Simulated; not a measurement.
# 4-layer Ga2S2 (AB) in a perpendicular field, part 2 of 2

Wanted: the out-of-plane response of the 4-layer Ga2S2 (AB). A positive field points along +c.

Plane-wave DFT, PBE-D3(BJ), built-in PAW (set soft_1); PAW set soft_1.

So far. Step 6 (Single point, field 0.2 V/Å): The dipole is 0.313 e·Å, and the gap 1.358 eV.

## 7. Single point, field 0.3 V/Å

input.yaml reads:

```yaml
crystal:
  lattice:
    - [3.5921574336, 0.0, 0.0]
    - [-1.7960787168, 3.1108995919, 0.0]
    - [0.0, 0.0, 45.7092115917]
  atoms:
    - { symbol: S, position: [0.3333333333, 0.6666666667, 0.1968968548] }
    - { symbol: Ga, position: [0.0, 0.0, 0.2207928343] }
    - { symbol: Ga, position: [0.0, 0.0, 0.2743780253] }
    - { symbol: S, position: [0.3333333333, 0.6666666667, 0.2981698166] }
    - { symbol: S, position: [0.6666666667, 0.3333333333, 0.3653808469] }
    - { symbol: Ga, position: [0.3333333333, 0.6666666667, 0.3891722357] }
    - { symbol: Ga, position: [0.3333333333, 0.6666666667, 0.4427186384] }
    - { symbol: S, position: [0.6666666667, 0.3333333333, 0.4665078203] }
    - { symbol: S, position: [0.3333333333, 0.6666666667, 0.5335123812] }
    - { symbol: Ga, position: [0.0, 0.0, 0.5572890499] }
    - { symbol: Ga, position: [0.0, 0.0, 0.6108410536] }
    - { symbol: S, position: [0.3333333333, 0.6666666667, 0.6346202625] }
    - { symbol: S, position: [0.6666666667, 0.3333333333, 0.7018207301] }
    - { symbol: Ga, position: [0.3333333333, 0.6666666667, 0.7256249061] }
    - { symbol: Ga, position: [0.3333333333, 0.6666666667, 0.7792075543] }
    - { symbol: S, position: [0.6666666667, 0.3333333333, 0.8031031452] }
kpoints:
  mp_grid: { grid: [18, 18, 1] }
  band_path:
    path: [[0, 0, 0], [0.5, 0, 0], [0.33333333, 0.33333333, 0], [0, 0, 0]]
    npoints: 16
hamiltonian:
  xc: pbe
  dispersion: d3bj
  pseudopotentials: { kind: paw, paw: { folder: soft_1 } }
scf:
  occupations: { method: fermi_dirac, width: 0.02585 }
  convergence: { dr2_threshold: 1.0e-10 }
efield:
  axis: 3
  dipole_correction: true
  ramp_position: 0.97
  ramp_width: 0.06
  amplitude: 0.3
output:
  write_potential: true
  write_density: true
  volumetric_format: npy
```

Started as:

```bash
dft run input.yaml --threads 4 --pin off --max-ram 12288MiB --backend cpu --events-out ev --progress --plain --runs-dir out
```

Wall time 2.3 min (4 threads of Intel Xeon Platinum 8488C (Sapphire Rapids), shared host); peak memory 2.5 GiB.

The dipole is 0.470 e·Å, and the gap 1.028 eV.

## 8. Response, atoms held

This step: plane-wave DFT, PBE-D3(BJ), built-in PAW (set soft_1); response to a field along the normal, atoms held; PAW set soft_1.

The dipoles give the slope, and the difference of two potentials shows where the field is screened.

Numbers from this step:

- equivalent conductor thickness p/(ε₀AE): 25.28 Å
- distance between the outer atoms: 27.71 Å

The dipole of the cell by applied field:

```
applied field (V/Å)  dipole of the cell (e·Å)
             -0.100                    -0.155
              0.000                    8.6e-4
              0.100                     0.157
              0.200                     0.313
              0.300                     0.470
```

Local field over the applied field, running mean. From the potentials at -0.1 and 0.1 V/Å; running mean over 2.8 Å. Table of local field over applied field by z:

```
z (Å)  local field over applied field
    5                           0.996
    6                           0.966
    7                           0.808
    8                           0.497
    9                           0.206
   10                          0.0913
   11                           0.110
   12                          0.0943
   13                           0.109
   14                           0.239
   15                           0.345
   16                           0.290
   17                           0.140
   18                          0.0836
   19                           0.112
   20                          0.0838
   21                           0.137
   22                           0.284
   23                           0.342
   24                           0.240
   25                           0.109
   26                          0.0919
   27                           0.108
   28                          0.0877
   29                           0.179
   30                           0.324
   31                           0.330
   32                           0.191
   33                          0.0917
   34                           0.107
   35                          0.0978
   36                           0.107
   37                           0.275
   38                           0.593
   39                           0.876
   40                           0.981
```

The induced electron density oscillates, so the rows of the table below give means over windows of 1 Å about each position, cut where the curve ends. Its maxima inside the range that stand out by 2 % of the span (Å: e/Å³ per V/Å): 8.1: 0.00359, 10.9: 8.8e-4, 12.4: 0.00139, 15.9: 0.00276, 18.6: 8.3e-4, 20.1: 0.00140, 23.6: 0.00274, 26.3: 8.3e-4, 27.9: 0.00143, 31.3: 0.00277, 34.0: 8.2e-4, 35.6: 0.00152. Its minima: 10.1: -0.00151, 11.7: -8.3e-4, 14.4: -0.00277, 17.9: -0.00143, 19.6: -7.4e-4, 22.1: -0.00275, 25.6: -0.00140, 27.1: -8.3e-4, 29.9: -0.00275, 33.3: -0.00139, 34.9: -8.8e-4, 37.7: -0.00359.

Electrons, planar mean, per unit field. Table of induced electron density by z; means over each step:

z (Å), induced electron density (e/Å³ per V/Å) and a bar from the least value:
```
        5    0.00002 ##############
        6    0.00015 ###############
        7    0.00108 ####################
        8    0.00307 ##############################
        9    0.00108 ####################
       10   -0.00074 ##########
       11    0.00038 ################
       12   -0.00004 ##############
       13    0.00020 ###############
       14   -0.00173 #####
       15   -0.00075 ##########
       16    0.00217 #########################
       17    0.00045 ################
       18   -0.00054 ###########
       19    0.00003 ##############
       20    0.00051 #################
       21   -0.00040 ############
       22   -0.00215 ###
       23    0.00066 ##################
       24    0.00173 #######################
       25   -0.00016 #############
       26   -0.00002 ##############
       27   -0.00034 ############
       28    0.00071 ##################
       29   -0.00096 #########
       30   -0.00199 ####
       31    0.00180 #######################
       32    0.00115 ####################
       33   -0.00069 ###########
       34    0.00035 ################
       35   -0.00017 #############
       36    0.00037 ################
       37   -0.00177 #####
       38   -0.00273 
       39   -0.00064 ###########
       40   -0.00008 ##############
```

The smaller of the gaps on the path and on the k-mesh, counted as 0 under 0.03 eV. Table of gap by applied field:

```
applied field (V/Å)  gap (eV)
             -0.100      1.62
              0.000      1.76
              0.100      1.63
              0.200      1.36
              0.300      1.03
```

By hand: between -0.1 and 0.1 V/Å the dipole changes by 0.3122 e·Å, a slope of 1.561 e·Å²/V. A perfect conductor of thickness t has p = ε₀AEt, so t = 180.95 × 1.561 / 11.175 = 25.28 Å (e/ε₀ = 180.95 V·Å, A in Å²).

The induced dipole is that of a conductor 25.28 Å thick.

## 9. Summary of results

| Item | Value |
| --- | --- |
| gap without field | 1.76 eV |
| ionisation energy, upper face | 5.69 eV |
| electron affinity, upper face | 3.93 eV |
| equivalent conductor thickness, atoms held | 25.3 Å |

The induced dipole equals that of a perfect conductor 25.28 Å thick, while the outer atoms lie 27.71 Å apart; an out-of-plane ε follows only once a thickness t is chosen, by 1 − 1/ε = 25.28 Å / t. The gap goes from 1.76 eV to 1.03 eV at 0.3 V/Å. With the field reversed the gap is 1.62 eV at -0.1 V/Å. Semilocal functionals give gaps that are too small, and excitons are not included. Spin-orbit coupling is left out.

[Logs are printed without paths, hosts, clocks, repeated set-up lines and the standing remarks that a program may print on its own settings, such as how far it seeks lower states.]

[Hosts, paths, dates, database ids (printed as entryN), source tags and the programs' standing remarks are cut or masked in the printed files.]

[Maps of the electrostatic potential energy from the program leave out the sawtooth potential of an applied field or a dipole correction, so their vacuum need not be flat; planar profiles and work functions include it.]
